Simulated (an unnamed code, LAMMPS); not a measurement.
# Gaps and forces of liquid K2Si2O5 at 1350 K (126 atoms) up the ladder of functionals, part 2 of 2

Wanted: a ladder of functionals for liquid K2Si2O5 at 1350 K (126 atoms) at one geometry.

unnamed code; Kohn-Sham DFT, PBE, PAW (set soft_2), plane waves.

The cell: 28 K, 70 O and 28 Si. The starting topology of bonds comes from the classical model. The Brillouin zone is sampled at Γ only, in a cell whose shortest periodic width is 13 Å.

So far. Step 8 (Functional PBEsol): Forces differ from the reference by 70 meV/Å r.m.s., 2.9 % of their size; the pressure by -1.9 GPa and the gap by +0.029 eV. Step 9 (Functional B3LYP): Forces differ from the reference by 198 meV/Å r.m.s., 8.3 % of their size; the pressure by -1.9 GPa and the gap by +1.6 eV. It took 76 s and 20 cycles; the reference's time can't be set against it, since the two runs asked for unlike analyses.

**11. The reference in detail (continued)**

Valence density in the bc plane at fractional x = 0.202, with atoms of K and O and Si within 0.2 Å of it. It is the smooth field of the valence electrons, not physical close to the nuclei.

Values in e/Å³, 13 rows by 16 columns, each cell a mean:
```
0.1 0.9 2.6 0.7 0.0 0.1 1.4 3.1 0.3 0.0 0.0 0.0 0.1 0.3 1.4 0.5
0.0 0.8 2.4 0.6 0.0 0.0 0.1 0.9 0.6 0.0 0.0 0.1 0.3 0.4 0.8 0.3
0.0 0.0 0.1 0.1 0.2 0.0 0.3 2.8 2.1 0.1 0.1 1.5 3.8 0.5 0.1 0.0
0.0 0.0 0.1 1.0 2.0 0.2 0.1 0.3 0.2 0.3 0.4 0.6 0.9 0.1 0.0 0.0
0.0 0.0 0.1 0.5 0.8 0.4 0.1 0.0 0.1 0.8 1.0 0.5 1.1 0.2 0.0 0.0
0.3 0.1 1.9 2.7 0.4 0.5 0.3 0.0 0.0 0.1 0.1 0.6 2.7 0.7 0.2 0.4
0.8 0.3 1.5 1.8 0.2 0.1 0.1 0.0 0.0 0.0 0.0 0.1 0.2 0.3 0.3 1.0
0.2 1.1 0.4 0.1 0.0 0.0 0.2 0.1 0.1 0.1 0.1 0.1 0.3 0.7 0.2 0.1
0.5 4.2 1.4 0.1 0.0 0.1 0.6 0.3 0.1 0.8 3.2 0.6 0.2 0.3 0.1 0.0
0.1 0.4 0.4 0.2 0.0 0.0 0.1 0.1 0.0 0.5 1.9 0.4 0.1 0.0 0.0 0.0
0.1 0.3 2.8 1.7 0.1 0.0 0.4 0.9 0.2 0.1 0.1 0.0 0.0 0.0 0.1 0.2
0.0 0.1 1.3 0.8 0.1 0.0 0.2 0.6 0.3 0.7 0.5 0.1 0.0 0.0 0.0 0.1
0.0 0.0 0.1 0.0 0.0 0.1 0.9 2.2 0.4 0.5 0.3 0.0 0.0 0.0 0.1 0.0
```
Columns run along b (13.2 Å), rows up along c (13.2 Å). Atoms in or near the plane, at fractional coordinates: K at (0.15, 0.92), O at (0.09, 0.35), O at (0.44, 0.98), O at (0.65, 0.31), O at (0.17, 0.16), O at (0.76, 0.79), O at (0.19, 0.54), Si at (0.51, 0.08), Si at (0.87, 0.50).

Electrostatic potential energy in the bc plane at fractional x = 0.202, with atoms of K and O and Si within 0.2 Å of it. With pseudopotentials it is smooth inside the atoms' cores, unlike the true potential.

Ten even steps from '0' (-42 eV) to '9' (9 eV), each cell a mean:
```
9987534688899983016999999999999987899
9874000378899998779999999999987763489
9985101478999999877889999999875456799
9988666789999988521378999998776568999
9999889999999987300158999972037889999
9999999998899998643579998873148999999
9999999963489999888899975235799999999
9999999974478999999999751002799999999
9999999973014799999999764225679999999
9999997761002799999999998885126888899
8999951026446899999999999997446423688
6877751148889999999999999999974000365
8764477899999999999999999999985101577
9875678999999999999999999999998767889
9863379999999877889999999999988899999
9820058999998866689999844688899999999
9974467889999887889999500388889999999
9987656789999999999999966798899999999
8888776899999999999999999999999999888
8899831389999999779999999999999998888
8999831389999999765578999999999999888
9999998899999999730016789999999999998
9999999999999999730026789999999999999
9998888888899995225678999999999999999
```
Columns run along b (13.2 Å; values clipped at the 3rd and 97th percentile), rows up along c (13.2 Å). Atoms in or near the plane, at fractional coordinates: K at (0.15, 0.92), O at (0.09, 0.35), O at (0.44, 0.98), O at (0.65, 0.31), O at (0.17, 0.16), O at (0.76, 0.79), O at (0.19, 0.54), Si at (0.51, 0.08), Si at (0.87, 0.50).

Mean Löwdin charges: K +0.86, O -0.89, Si +1.67 e (they miss 1.1 % of the electrons, so they add up to more than the cell's charge). The largest share in the top eV of filled states is O p (97 % of the projected weight), and in the lowest eV of empty states K s (81 % of the projected weight).

**12. Local order**

These statistics describe the geometry on which the runs were made.

Density 2.18 g/cm³, 18.17 Å³ an atom.

g(r), total and by pair (bins of 0.2 Å):

| r (Å) | total | O-O | O-K | O-Si | K-K | K-Si | Si-Si |
| --- | --- | --- | --- | --- | --- | --- | --- |
| 1.40 | 0.27 | 0.00 | 0.00 | 1.10 | 0.00 | 0.00 | 0.00 |
| 1.60 | 3.50 | 0.00 | 0.00 | 14.20 | 0.00 | 0.00 | 0.00 |
| 1.80 | 1.04 | 0.00 | 0.00 | 4.20 | 0.00 | 0.00 | 0.00 |
| 2.00 | 0.00 | 0.00 | 0.00 | 0.00 | 0.00 | 0.00 | 0.00 |
| 2.20 | 0.07 | 0.07 | 0.18 | 0.00 | 0.00 | 0.00 | 0.00 |
| 2.40 | 0.47 | 1.06 | 0.56 | 0.00 | 0.00 | 0.00 | 0.00 |
| 2.60 | 1.73 | 4.23 | 1.57 | 0.00 | 0.73 | 0.00 | 0.00 |
| 2.80 | 1.38 | 3.12 | 1.49 | 0.00 | 0.90 | 0.00 | 0.00 |
| 3.00 | 0.88 | 0.62 | 1.50 | 0.11 | 2.29 | 0.26 | 3.01 |
| 3.20 | 0.87 | 0.29 | 1.19 | 0.31 | 1.82 | 1.24 | 4.08 |
| 3.40 | 0.90 | 0.48 | 1.21 | 0.63 | 1.21 | 1.11 | 2.49 |
| 3.60 | 0.87 | 0.45 | 0.78 | 1.08 | 0.74 | 2.35 | 0.00 |
| 3.80 | 1.08 | 0.64 | 0.87 | 1.61 | 1.76 | 1.80 | 0.00 |
| 4.00 | 1.10 | 0.70 | 0.99 | 1.69 | 0.98 | 1.69 | 0.29 |
| 4.20 | 1.09 | 0.87 | 0.71 | 1.90 | 0.66 | 1.25 | 0.52 |
| 4.40 | 0.92 | 0.75 | 0.70 | 1.25 | 0.60 | 1.31 | 0.97 |
| 4.60 | 0.96 | 1.09 | 1.29 | 0.66 | 0.88 | 0.66 | 0.77 |
| 4.80 | 1.01 | 1.26 | 1.25 | 0.55 | 1.20 | 0.86 | 0.81 |
| 5.00 | 1.14 | 1.42 | 1.39 | 0.56 | 1.21 | 0.84 | 1.49 |
| 5.20 | 1.08 | 1.38 | 1.05 | 0.91 | 1.11 | 0.77 | 0.95 |
| 5.40 | 0.94 | 1.00 | 1.08 | 0.81 | 0.64 | 0.83 | 0.97 |
| 5.60 | 0.98 | 0.85 | 1.01 | 1.11 | 0.97 | 0.89 | 1.13 |
| 5.80 | 0.95 | 0.89 | 0.95 | 0.87 | 0.90 | 1.07 | 1.51 |
| 6.00 | 0.90 | 0.79 | 0.86 | 1.10 | 0.77 | 1.09 | 0.52 |
| 6.20 | 0.90 | 0.84 | 0.97 | 0.84 | 1.02 | 1.03 | 0.79 |
| 6.40 | 1.01 | 0.87 | 0.99 | 1.17 | 0.91 | 1.19 | 0.91 |

A closer look about O86, whose charge lies farthest from its element's mean: 8 atoms, nearest first, numbered in the order of the input, with positions taken from that point.

| atom | x | y | z | distance (Å) | Löwdin charge (e) | Fx | Fy | Fz (eV/Å) |
| --- | --- | --- | --- | --- | --- | --- | --- | --- |
| O86 | 0.00 | 0.00 | 0.00 | 0.00 | -1.07 | -0.66 | -0.66 | 0.32 |
| Si105 | -0.84 | 0.84 | -1.19 | 1.68 | 1.60 | 2.11 | 0.35 | 4.74 |
| K5 | 0.19 | -0.50 | 2.38 | 2.44 | 0.86 | -0.36 | -0.07 | 0.12 |
| O45 | -0.57 | -0.03 | -2.42 | 2.49 | -1.02 | -0.55 | -2.12 | -3.30 |
| O84 | 0.03 | 2.23 | -1.20 | 2.53 | -0.81 | 0.27 | 2.58 | -0.38 |
| K21 | 2.28 | -0.12 | -1.14 | 2.56 | 0.86 | -0.05 | 2.03 | -0.49 |
| O38 | -2.55 | 0.83 | -0.80 | 2.80 | -0.82 | 0.61 | 0.19 | -0.98 |
| K15 | 1.57 | -2.48 | -0.51 | 2.98 | 0.85 | -0.53 | -1.35 | 0.38 |

**13. Results**

| Item | Value |
| --- | --- |
| free energy per atom | -799.0238 eV/atom |
| pressure | 2.621 GPa |
| r.m.s. force component | 2.399 eV/Å |
| gap (highest filled to lowest empty level) | 1.202 eV |
| wall time of the 7 DFT runs | 4.1 min |

In order of size, the gap is 1.08 eV (LDA), 1.20 eV (PBE), 1.23 eV (PBEsol), 1.69 eV (r2SCAN), 2.51 eV (HSE06), 2.82 eV (B3LYP) and 3.27 eV (PBE0). Among the changes of functional, dispersion, potentials or spin set against this reference, functional PBE0 moves the forces most, by 218 meV/Å r.m.s. (9.1 %). The gap changes by +1.31 eV with HSE06.

Filled and empty levels are parted by 1.20 eV (at Γ alone); a semilocal functional tends to put such gaps too low. In a disordered cell it changes from sample to sample and from frame to frame.

What to keep in mind: The force components of 2.4 eV/Å r.m.s. reflect the temperature of the frame as well as the gap between the generating potential and DFT. The pressure of 2.6 GPa is that of one thermal frame, in which the classical model's bond lengths enter as well as the volume, without the kinetic term.

Wall times in the study that this comes from, which may hold more runs than are used here (K2Si2O5, 126 atoms), on shared hosts:

| program | run | level | k-mesh | cutoff | hardware | wall time |
| --- | --- | --- | --- | --- | --- | --- |
| unnamed code | SCF and DOS | PBE | 1×1×1 | 420 eV | 1 × NVIDIA H100 80GB HBM3 with 6 threads of AMD EPYC 7R13 (Zen 3) | 4.7 s |
| unnamed code | SCF and DOS | HSE06 | 1×1×1 | 420 eV | 1 × NVIDIA H100 80GB HBM3 with 6 threads of AMD EPYC 7R13 (Zen 3) | 74 s |
| unnamed code | SCF and DOS | r2SCAN | 1×1×1 | 500 eV | 1 × NVIDIA H100 80GB HBM3 with 6 threads of AMD EPYC 7R13 (Zen 3) | 7.3 s |
| unnamed code | SCF and DOS | LDA | 1×1×1 | 420 eV | 1 × NVIDIA H100 80GB HBM3 with 6 threads of AMD EPYC 7R13 (Zen 3) | 4.9 s |
| unnamed code | SCF and DOS | PBE0 | 1×1×1 | 420 eV | 1 × NVIDIA H100 80GB HBM3 with 6 threads of AMD EPYC 7R13 (Zen 3) | 76 s |
| unnamed code | SCF and DOS | PBEsol | 1×1×1 | 420 eV | 1 × NVIDIA H100 80GB HBM3 with 6 threads of AMD EPYC 7R13 (Zen 3) | 4.6 s |
| unnamed code | SCF and DOS | B3LYP | 1×1×1 | 420 eV | 1 × NVIDIA H100 80GB HBM3 with 6 threads of AMD EPYC 7R13 (Zen 3) | 76 s |

[Logs are printed without paths, hosts, clocks, repeated set-up lines and the standing remarks that a program may print on its own settings, such as how far it seeks lower states.]

[Hosts, paths, dates, database ids (printed as entryN), source tags and the programs' standing remarks are cut or masked in the printed files.]
